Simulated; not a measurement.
# Doping BaZn (Pm-3m) with electrons and holes

Wanted: the effect of band filling on phonon scattering in BaZn (Pm-3m).

Program: an electronic-structure code. Level of theory: DFT PBEsol, scalar-relativistic, plane waves, PAW; PAW set soft_1. Results are calculated unless marked as measured.

## (1) The structure

The structure is cubic, space group Pm-3m (No. 221). The conventional cell has a = 4.079 Å, b = 4.079 Å, c = 4.079 Å, α = 90.00°, β = 90.00°, γ = 90.00°. Nearest to Ba lie 8 Zn at 3.53 Å. Nearest to Zn lie 8 Ba at 3.53 Å. Farther neighbours are not listed.

## (2) Relaxing cell and atoms

The structure is brought to rest under this functional.

File input.yaml:

```yaml
crystal:
  lattice:
    - [4.07851334, 0.0, 0.0]
    - [0.0, 4.07851334, 0.0]
    - [0.0, 0.0, 4.07851334]
  atoms:
    - { symbol: Ba, position: [0.0, 0.0, 0.0] }
    - { symbol: Zn, position: [0.5, 0.5, 0.5] }
kpoints:
  mp_grid: { grid: [8, 8, 8] }
hamiltonian:
  xc: pbesol
  pseudopotentials: { kind: paw, paw: { folder: soft_1 }, xc_functional: pbe }
scf:
  occupations: { method: gaussian, width: 0.1 }
output:
  forces: true
  stress: true
  eigenvalues: true
  write_density: true
  write_potential: true
  elf: true
  volumetric_format: npy
relax:
  adjacent_minimum: "off"
  f_tol: 0.005
  max_steps: 80
  cell: { stress_tol: 0.05 }
```

Run with:

```
$ dft run input.yaml --threads 4 --pin off --max-ram 12288MiB --backend cpu --events-out ev --progress --plain --runs-dir out
```

Numbers of over 12 decimals in the logs are rounded to 6 here.

The log of the run:

```text
[the first part of the log is left out]
  E_xc         = -273.082216
  E_vxc        = -177.959717  (∫ρ·V_xc dr)
  E_paw        = -6967.986254  (= ΣΔE_a)
  E_vpaw       = -458.508970  (= ΣTr[D̂ρ^β])
  E_aug_tail   = -0.000259  (compensation charges beyond the density's cutoff)
  E_ewald      = -1599.053585
  E_core_change = 0.948793  (= ΣΔE_core)
  E_smearing   = -0.009762  (= −TS)
  E_closure    = -0.000000  (closes the sum)
  Σ components = -9143.929147   (vs F -9143.929147, Δ=0.00e0)
--- Forces (eV/Å), atoms counted from 1 ---
  atom   1  Ba     0.00000000     0.00000000    -0.00000000
  atom   2  Zn    -0.00000000    -0.00000000     0.00000000
  max |Σ_I F_I| component: 4.08e-30 eV/Å
--- Stress (GPa, compression-positive) ---
       -0.008454      -0.000000       0.000000
       -0.000000      -0.008454      -0.000000
        0.000000      -0.000000      -0.008454
  P = ⅓ Tr σ = -0.0085 GPa (-0.085 kbar)
--- Band table (eV; the first three rows and the last of 35) ---
  k-point 0: bands = ["-19.7228", "-4.6364", "-4.6364", "-4.6364", "1.3581", "1.3581", "1.4400", "1.4400", "1.4400", "2.9230", "8.8843", "8.8843", "12.1747", "12.1747", "12.1747"]
  k-point 1: bands = ["-19.7141", "-4.7684", "-4.6259", "-4.6259", "1.3613", "1.3749", "1.4409", "1.4409", "1.4410", "3.1471", "8.9051", "8.9564", "11.6514", "11.6514", "11.7074"]
  k-point 2: bands = ["-19.6929", "-5.0655", "-4.6004", "-4.6004", "1.3690", "1.4143", "1.4433", "1.4435", "1.4435", "3.7437", "8.3686", "9.1507", "10.8622", "10.8622", "11.8316"]
  k-point 34: bands = ["-19.5507", "-5.1643", "-5.1643", "-5.1643", "1.4509", "1.4509", "1.4509", "1.5104", "1.5104", "6.5573", "7.0243", "7.0243", "7.0243", "14.2911", "14.2911"]
--- Relaxed structure (4 steps of the walk, 4 accepted, 1 SCFs on fresh bases) ---
  F+E_penalty+E_count = -9143.92914665 eV   max|allowed force component| = 2.498e-30 eV/Å   (the final SCF, on the basis selected at the relaxed cell)
  cell:  # Å, volume = 63.2209 Å³
    - [3.983702, 0, 0]
    - [0, 3.983702, 0.0]
    - [0, 0.0, 3.983702]
  atoms:
    - { symbol: Ba, position: [0, 0, 0] }
    - { symbol: Zn, position: [0.5, 0.5, 0.5] }
```

It took 1.6 s on 4 threads of AMD EPYC 9B45 (Zen 5), shared host; peak memory 0.46 GiB; 5.2 s of CPU time.

The steps of the relaxation:

```tsv
step	energy less that of the first step (eV)	largest force component (eV/Å)	pressure (GPa)	volume (Å³)
1	0.0000	0.0000	-1.43	67.84
2	-0.0172	0.0000	-0.75	65.42
3	-0.0229	0.0000	0.11	62.92
4	-0.0230	0.0000	-0.01	63.22
5	-0.0221	0.0000	-0.01	63.22
```

The log counts 1 steps on a newly chosen plane-wave basis, not all of them marked here; energy and pressure can jump at such steps.

```tsv
conventional cell, symmetrised	before	after	change
a (Å)	4.079	3.984	-2.3 %
b (Å)	4.079	3.984	-2.3 %
c (Å)	4.079	3.984	-2.3 %
volume (Å³/atom)	33.92	31.61	-6.8 %
```

The relaxed structure:

```
Ba Zn
1.0
     3.98370    0.00000    0.00000
     0.00000    3.98370    0.00000
     0.00000    0.00000    3.98370
Ba Zn
1 1
Direct
  0.00000 0.00000 0.00000
  0.50000 0.50000 0.50000
```

Numbers from this step:

| Property | Result |
| --- | --- |
| pressure | -0.008454 GPa |
| volume per atom | 31.61 Å³/atom |
| metallic on mesh | yes |
| gap on the k-mesh | 0 eV |

ELF in the ac plane at fractional y = 0.500, with atoms of Zn within 0.2 Å of it. It is the smooth field of the valence electrons, not physical close to the nuclei.

Ten even steps from '_' (0.00) to '@' (0.42), each cell a mean:
```
__..::==**%%@@@@@@%%++--....
....--++%%@@@@@@@@@@##==::..
::--++##%%####**##%%%%##==--
++**##%%##++====++**##%%##++
##%%@@##++==::..::==**%%@@%%
@@@@@@**==..______::++##@@@@
@@@@%%**==..______..==**@@@@
@@@@@@**==..______::==##@@@@
%%%%@@##++--......==++##@@%%
****%%%%**++======++##%%%%**
--==**%%%%##******##%%##++==
..::--**%%@@@@%%@@@@##++--::
__..::==**%%@@@@@@%%**--....
____..--**%%@@@@@@##++::..__
```
Columns run along a (4.0 Å), rows up along c (4.0 Å). Atoms in or near the plane, at fractional coordinates: Zn at (0.50, 0.50).

Electrostatic potential energy in the ac plane at fractional y = 0.500, with atoms of Zn within 0.2 Å of it. With pseudopotentials it is smooth inside the atoms' cores, unlike the true potential.

Ten even steps from '0' (-55 eV) to '9' (12 eV), each cell a mean:
```
99999999999999
99999999999999
99999999999999
99999877899999
99998643479999
99997300148999
99996100037999
99996200047999
99998521368999
99999866789999
99999999999999
99999999999999
99999999999999
99999999999999
```
Columns run along a (4.0 Å; values clipped at the 3rd and 97th percentile), rows up along c (4.0 Å). Atoms in or near the plane, at fractional coordinates: Zn at (0.50, 0.50).

Valence density in the ac plane at fractional y = 0.500, with atoms of Zn within 0.2 Å of it. It is the smooth field of the valence electrons, not physical close to the nuclei.

Values in e/Å³, 14 rows by 14 columns, each cell a mean:
```
 0  0  0  0  0  0  0  0  0  0  0  0  0  0
 0  0  0  0  0  0  0  0  0  0  0  0  0  0
 0  0  0  0  0  0  0  0  0  0  0  0  0  0
 0  0  0  0  0  0  0  0  0  0  0  0  0  0
 0  0  0  0  0  1  2  2  1  1  0  0  0  0
 0  0  0  0  1  2  9 16  7  1  0  0  0  0
 0  0  0  0  1  4 21 37 16  2  0  0  0  0
 0  0  0  0  1  3 13 21  9  2  0  0  0  0
 0  0  0  0  0  1  3  4  2  1  0  0  0  0
 0  0  0  0  0  0  1  1  1  0  0  0  0  0
 0  0  0  0  0  0  0  0  0  0  0  0  0  0
 0  0  0  0  0  0  0  0  0  0  0  0  0  0
 0  0  0  0  0  0  0  0  0  0  0  0  0  0
 0  0  0  0  0  0  0  0  0  0  0  0  0  0
```
Columns run along a (4.0 Å), rows up along c (4.0 Å). Atoms in or near the plane, at fractional coordinates: Zn at (0.50, 0.50).

The largest force is now zero by symmetry and the largest stress component 0.0085 GPa, small enough for phonons.

## (3) Electron–phonon run: q 2×2×2, k 6×6×6, scattering 8×8×8

Phonons, couplings and the Boltzmann equation in one run.

File input.yaml:

```yaml
crystal:
  lattice:
    - [3.9837018548, 0.0, 0.0]
    - [0.0, 3.9837018548, 0.0]
    - [0.0, 0.0, 3.9837018548]
  atoms:
    - { symbol: Ba, position: [0.0, 0.0, 0.0] }
    - { symbol: Zn, position: [0.5, 0.5, 0.5] }
kpoints:
  mp_grid: { grid: [6, 6, 6] }
hamiltonian:
  xc: pbesol
  pseudopotentials: { kind: paw, paw: { folder: soft_1 }, xc_functional: pbe }
scf:
  occupations: { method: methfessel_paxton, width: 0.2 }
output:
  eigenvalues: true
phonons:
  method: dfpt
  qmesh: [2, 2, 2]
  temperatures: { t_max: 1000, t_step: 50 }
  qpath:
    path:
      - [[0.0, 0.0, 0.0], [0.0, 0.5, 0.0], [0.5, 0.5, 0.0], [0.0, 0.0, 0.0], [0.5, 0.5, 0.5], [0.0, 0.5, 0.0]]
      - [[0.5, 0.5, 0.5], [0.5, 0.5, 0.0]]
    npoints: 10
  electrical_resistivity:
    mesh: [8, 8, 8]
    temperatures: [20.0, 50.0, 77.0, 100.0, 150.0, 200.0, 300.0, 400.0, 600.0, 800.0]
```

The log of the run:

```text
[...]
Crystal: 2 atoms, lattice volume = 63.221 Å³
Basis set: ecut = 420 eV, 1237 PW (Γ), exchange–correlation on 54×54×54 points (8 copies of the dense FFT grid, shifted against one another)
Bands: 15, of which v1, the nominal top of the filled ones, is band 11 counted from 1 (10 counted from 0)
Symmetry: 48 space group operations
k-points: 20 of 216
[...]
SCF iter   1: F=—  HF=-9145.377888 eV  |F-HF|=—  |Δ(HF+E_count)|=         —  Δρ=1.02e-1  dr2=5.98e0  ethr=3.10e-3  ⟨swp⟩=7.2  Hψ=2032  notcnv=0
[...]
SCF iter  11: F=-9143.940167 eV  HF=-9143.940167 eV  |F-HF|=3.64e-12  |Δ(HF+E_count)|=  5.64e-11  S|Δr|=    0.00e0  Δρ=4.78e-8  dr2=1.45e-12  ethr=1.00e-12  ⟨swp⟩=5.5  Hψ=1731  notcnv=0
the search or the solves at the SCF's close seem to have found levels that the self-consistency loop had missed (the run counts 1). By its estimate they hold under 1e-12 electrons; where the run keeps them, the occupations were computed again with them
SCF 1 converged in 11 iterations: F = -9143.940167 eV  dr2 = 1.45e-12
[...]
iter 1 solved again at ethr=6.55e-6 eV; its pass at ethr=3.10e-3 eV (dr2=1.44e-3 eV) is discarded
SCF iter   1: F=—  HF=-9143.940167 eV  |F-HF|=—  |Δ(HF+E_count)|=         —  Δρ=8.69e-6  dr2=3.35e-8  ethr=6.55e-6  ⟨swp⟩=2.4  Hψ=2576  notcnv=0
eigensolver tolerance schedule: the retry pair's looser diagonalisation over-reported the residual by 43096.06 of it (diagonalisation noise at an unbounded share of the residual, at the tolerance the schedule requests for it); recorded, not acted on — ethr = c·dr2/N_el stays at c = 1.0e-1
[...]
SCF iter   2: F=—  HF=-9143.940167 eV  |F-HF|=—  |Δ(HF+E_count)|=   3.30e-7  S|Δr|=    0.00e0  Δρ=9.92e-6  dr2=3.32e-8  ethr=1.52e-10  ⟨swp⟩=3.1  Hψ=726  notcnv=0
[...]
SCF iter  10: F=-9143.940167 eV  HF=-9143.940167 eV  |F-HF|=0.00e0  |Δ(HF+E_count)|=  5.46e-12  S|Δr|=    0.00e0  Δρ=3.05e-9  dr2=6.69e-15  ethr=1.00e-12  ⟨swp⟩=2.4  Hψ=640  notcnv=0
SCF 2 converged in 10 iterations: F = -9143.940167 eV  dr2 = 6.69e-15
phonons: the bands overlap, so this run is a metal and interpolates without the dipole-dipole term. If the crystal is really an insulator or semiconductor, its LO-TO splitting is missing
NSCF: frozen V_eff on 20 k-points
WARN: eigensolver did not converge in 2 slots of this pass, the one above among them; of largest residual over every band (k=3): 1 band(s) unlocked (lowest unlocked band 14, counted from 0; max residual 5.06e-5 eV among the unlocked bands, 5.06e-5 eV over every band); of lowest unlocked band (k=3): band 14
[...]
DFPT response loops at q = (0, 0, 0) (fractional): preconditioner auto → Kerker (q_TF=auto, 2.288 Å⁻¹) (partly filled bands, converged f_vac=0.000); β = 1.00, the filter's whole step (`scf.mixing.beta` (0.50) is not read by the response loops under this deck's `scf.mixing.preconditioner`; to damp them name `kerker` or `kerker_dos`, under which they read `scf.mixing.beta`, and type it under 1.00, their step now; both keys bind the ground state too); Broyden in place of MSR1
[...]
SCF iter   1: F=—  HF=-9145.377888 eV  |F-HF|=—  |Δ(HF+E_count)|=         —  Δρ=1.02e-1  dr2=5.98e0  ethr=3.10e-3  ⟨swp⟩=7.2  Hψ=2032  notcnv=0
[...]
SCF iter  11: F=-9143.940167 eV  HF=-9143.940167 eV  |F-HF|=3.64e-12  |Δ(HF+E_count)|=  5.64e-11  S|Δr|=    0.00e0  Δρ=4.83e-8  dr2=1.48e-12  ethr=1.00e-12  ⟨swp⟩=1.9  Hψ=943  notcnv=0
SCF 3 converged in 11 iterations: F = -9143.940167 eV  dr2 = 1.48e-12
[...]
SCF converged after 11 iterations
Stability not checked: this state was not tested for a lower state beside it, because cold or Methfessel-Paxton smearing, or corrected tetrahedra, fill the levels in a way that the test cannot read (fill_not_monotonic; see scf.lower_state_search)
Free energy (F): -9143.940167 eV
[...]
Internal energy: -9143.947042 eV  (E = F + TS)
E sigma→0 (E₀):  -9143.941886 eV
Entropy (-TS):   0.006874 eV (3.437 meV/atom)
Fermi energy:    8.338037 eV
[...]
--- Band table (eV; the first three rows and the last of 20) ---
  k-point 0: bands = [... 7 lower, 1.4334, 1.4334, 2.9182, 8.8791, 8.8791, 12.1719, 12.1719, 12.1719]
  k-point 1: bands = [... 7 lower, 1.4351, 1.4351, 3.3068, 8.8272, 9.0049, 11.3780, 11.3780, 11.5857]
  k-point 2: bands = [... 7 lower, 1.4391, 1.4391, 4.2726, 7.6211, 9.3056, 10.4487, 10.4487, 12.6240]
  k-point 19: bands = [... 7 lower, 1.5038, 1.5038, 6.5516, 7.0224, 7.0224, 7.0224, 14.2852, 14.2852]
--- Phonons (Γ-DFPT): 2 representative perturbations + reference (Σ response iterations 8) ---
  ASR residual: 1.653e-5 → 0.000e0 eV/Å²; symmetrization residual: 9.931e-8 eV/Å²
  ASR residual per site (eV/Å²): 1.65e-5 1.15e-5
  Γ frequencies (cm⁻¹): 0.00 0.00 0.00 103.76 103.76 103.76
--- Phonons (arbitrary-q DFPT): 4 irreducible q on the 2×2×2 mesh ---
  q = [0.0000, 0.0000, 0.0000] (star 1, of the zone-centre solve; hermiticity 1.13e-7, symmetrization 6.88e-12): -0.00 -0.00 -0.00 103.76 103.76 103.76
  q = [0.0000, 0.0000, -0.5000] (star 3, 4 solved perturbations in 208 linear systems a pass and spin channel, the states on 64 of 216 k-point pairs; hermiticity 1.05e-13, symmetrization 8.69e-13): 63.20 63.20 78.76 91.86 93.53 93.53
[...]
q = [-0.5000, -0.5000, -0.5000] (star 1, 2 solved perturbations on 40 of 216 k-point pairs; hermiticity 1.57e-13, symmetrization 3.32e-12): 79.69 79.69 79.69 89.42 89.42 89.42
  sum rule: each row above includes the acoustic sum rule's correction from the zone centre's row sums; it moved no ω² by more than (0.22 cm⁻¹)²
  mesh force constants: q→R imaginary residual 1.51e-17; ASR residual 1.653e-5 → 0.000e0 eV/Å²; symmetrization residual 2.665e-15 eV/Å²
  interpolated dispersion: 62 rows × 6 modes
  density of states and harmonic sums: on the 16×16×16 q-mesh, interpolated from the force constants of a 2×2×2 supercell (no non-analytic term)
  largest difference from the sums on the solved wave vectors: F 8.75e-2 eV, S 1.20e-4 and C_V 3.23e-5 eV/K
  zero-point energy: 0.027827 eV/cell   skipped modes (ω ≤ 0): 3   left out of the sums: 1.22e-4 of the cell's modes: C_V's classical limit lies that fraction below 3 k_B per atom; for a crystal, a wire or a layer, F and S can be off by more, and a phonons.interpolated_qmesh denser along its periods is the remedy for the sampling
--- Electrical resistivity: potentials and phonons of a 2×2×2 supercell ---
  scattering by harmonic phonons alone, with no dipole-dipole term; scattering by other electrons, impurities, surfaces and spin disorder is left out, and so is spin–orbit coupling
  the resistivity is that of a variational response, whose dependence on the energy is improved iteratively
  at the Fermi level of each mesh (of a tensor a third of its trace):
           mesh   spin    states/(eV spin)  plasma energy (eV)         λ      λ_tr    ħω_log (meV)
          8×8×8                     0.7372              4.9639    0.5227    0.5150           8.808
          4×4×4                     0.8028              4.7694    0.5786    0.6266           9.161
  resistivity on the deck's mesh, µΩ·cm:
     T (K)       trace/3  mesh converged            xx            yy            zz    lowest order   relaxation time
     20.00     2.0011e-1              no     2.0011e-1     2.0011e-1     2.0011e-1       2.9094e-1         2.2139e-1
     50.00      2.6371e0              no      2.6371e0      2.6371e0      2.6371e0        2.8487e0          2.8107e0
     77.00      5.2993e0              no      5.2993e0      5.2993e0      5.2993e0        5.4553e0          5.6113e0
    100.00      7.4520e0              no      7.4520e0      7.4520e0      7.4520e0        7.5933e0          7.8749e0
    150.00      1.1907e1              no      1.1907e1      1.1907e1      1.1907e1        1.2070e1          1.2562e1
    200.00      1.6222e1              no      1.6222e1      1.6222e1      1.6222e1        1.6433e1          1.7105e1
    300.00      2.4714e1              no      2.4714e1      2.4714e1      2.4714e1        2.5045e1          2.6048e1
    400.00      3.3164e1              no      3.3164e1      3.3164e1      3.3164e1        3.3639e1          3.4946e1
    600.00      5.0167e1              no      5.0167e1      5.0167e1      5.0167e1        5.1010e1          5.2832e1
    800.00      6.7420e1              no      6.7420e1      6.7420e1      6.7419e1        6.8732e1          7.0954e1
  mean free path at 20 K (of a tensor a third of its trace): 826 nm by what each carries, 651 by the Fermi surface alone
  Hall coefficient in a weak field at 20 K (a third of the trace): -2.040e-10 m³/C (how far it moves between the two finest meshes is not known); by each state's relaxation time: -2.055e-10 m³/C; by a constant relaxation time: 5.183e-12 m³/C
[...]
the resistivity times a path that all electrons share, by the Fermi surface of the deck's mesh alone (a third of the trace): 1.303e-15 Ω·m²
  not converged in the mesh (λ; λ_tr; the resistivity at 20 K by 8.82 %; the resistivity at 50 K by 25.55 %; the resistivity at 77 K by 28.21 %; the resistivity at 100 K by 28.74 %; the resistivity at 150 K by 28.96 %; the resistivity at 200 K by 28.85 %; the resistivity at 300 K by 28.31 %; the resistivity at 400 K by 27.67 %; the resistivity at 600 K by 26.55 %; the resistivity at 800 K by 25.80 %): between neighbo [...]
  vibrations of 8 cells: unjudged by the run; compare a larger repeat
  the changes of the potential over all sites missed a rigid shift's by 0.00 % (the site terms' by 0.08 %)
  between the force constants' wavevectors the phonons are obtained by Fourier interpolation alone: along a vector of fewer than three repeats the shortest translation of the supercell is 7.967 Å, and under 8.625 Å the phonon self-energy is left out by default: enlarge phonons.supercell (under dfpt, phonons.qmesh)
```

Wall time 13 s (4 threads); peak memory 0.82 GiB.

This step gave:

| Quantity | Value |
| --- | --- |
| zero point energy | 0.02783 eV/cell |
| share of imaginary modes in the plain interpolation between solved wavevectors | 0 |
| highest frequency, solved or plainly interpolated | 104 cm⁻¹ |
| Debye temperature (second moment) | 144 K |
| resistivity at 300 K | 24.71 μΩ cm |
| coupling constant λ | 0.5227 |
| density of states at the Fermi level | 0.7372 states/eV a spin and cell |
| log mean phonon energy ħω_log | 8.808 meV |
| transport coupling constant λ_tr | 0.515, 0.515, 0.515 (xx, yy, zz) |
| Drude plasma energy | 4.964, 4.964, 4.964 eV (xx, yy, zz) |
| resistivity times mean free path | 13.03, 13.03, 13.03 × 10⁻¹⁶ Ω m² (xx, yy, zz) |
| second-moment phonon energy ħω₂ | 9.55 meV, from the broadened α²F curve |
| coupling λ by branch | 0.102, 0.0838, 0.0814, 0.0805, 0.0724, 0.102 (branches by rank of frequency) |

Solved on the 2×2×2 mesh alone; all other wavevectors are interpolated. Phonon branches along the path, in cm⁻¹:

```tsv
point	branch 1	branch 2	branch 3	branch 4	branch 5	branch 6
Γ	0	0	0	104	104	104
halfway	42	42	53	100	100	100
X	63	63	79	92	94	94
halfway	50	57	65	88	92	98
M	37	37	49	90	95	95
halfway	40	49	72	84	96	102
Γ	0	0	0	104	104	104
halfway	53	53	70	85	96	96
R	80	80	80	89	89	89
halfway	51	66	71	83	89	98
X	63	63	79	92	94	94
jump to R	80	80	80	89	89	89
halfway	59	59	72	85	94	94
M	37	37	49	90	95	95
```

The phonon branches as a text plot (rows in cm⁻¹):

```
    102 |****              ************
     98 |    **  ******  **  ***    *  **          ******
     93 |      ***** ********        **  *****   **    *** ******
     89 |        *  *******   *          ********  **** * *   ***
     84 |         **         *         **        *  ****   ***
     80 |       ***        **                *******   *****
     76 |      *                             *  *  *  *     *
     72 |          *       ***          *   *    *  *      * *
     67 |     *                        *   **     ****
     63 |    * ***        *   *          ***      *   ****  *
     58 |         ***                **  **                  **
     54 |   * *    ***    ***           *          *   *       *
     50 |    *       *****   * *                    ***         *
     46 |           * *                *                      *
     41 |   *        ** *******     *                          *
     37 |              **     *      **                         *
     32 |  *                   **
     28 |                      *    *
     24 | **                    *
     20 | *                     *  *
     15 |                        * *
     11 |*                       *
      6 |
      2 |                         *
         Γ      X      M          Γ            R        X|R     M
```

The Eliashberg function α²F has structure finer than the step of the table below, so its rows give means over 0.5 meV, whole bins alone (the curve runs from 0.05 to 12.8 meV). Peaks (meV: height): α²F 8.82: 0.287, 10.43: 0.668, 11.44: 1.00, 12.24: 0.905; α²F tr 8.82: 0.292, 10.43: 0.687, 11.44: 1.11, 12.24: 0.985.

Eliashberg function α²F against phonon energy; means over each step:

```tsv
phonon energy (meV)	α²F	α²F tr
1.5	9.7e-5	4.8e-5
2.0	3.2e-4	1.8e-4
2.5	8.0e-4	4.2e-4
3.0	0.00298	0.00164
3.5	0.00521	0.00323
4.0	0.00855	0.00584
4.5	0.0148	0.0111
5.0	0.0605	0.0426
5.5	0.168	0.134
6.0	0.225	0.206
6.5	0.222	0.201
7.0	0.232	0.212
7.5	0.229	0.216
8.0	0.177	0.174
8.5	0.236	0.234
9.0	0.180	0.186
9.5	0.0793	0.0827
10.0	0.0390	0.0413
10.5	0.507	0.514
11.0	0.391	0.406
11.5	0.697	0.799
12.0	0.806	0.878
12.5	0.488	0.479
```

Resistivity, by row:

```tsv
T (K)	ρ_xx (μΩ cm)	ρ_yy	ρ_zz	ρ by Ziman's lowest order, mean	ρ by relaxation times, mean	within 2 % of the coarser mesh
20	0.2001	0.2001	0.2001	0.2909	0.2214	no
50	2.637	2.637	2.637	2.849	2.811	no
77	5.299	5.299	5.299	5.455	5.611	no
100	7.452	7.452	7.452	7.593	7.875	no
150	11.91	11.91	11.91	12.07	12.56	no
200	16.22	16.22	16.22	16.43	17.11	no
300	24.71	24.71	24.71	25.05	26.05	no
400	33.16	33.16	33.16	33.64	34.95	no
600	50.17	50.17	50.17	51.01	52.83	no
800	67.42	67.42	67.42	68.73	70.95	no
```

(Continued in part 2 of 4.)

[Logs are printed without paths, hosts, clocks, repeated set-up lines and the standing remarks that a program may print on its own settings, such as how far it seeks lower states.]

[Hosts, paths, dates, database ids (printed as entryN), source tags and the programs' standing remarks are cut or masked in the printed files.]
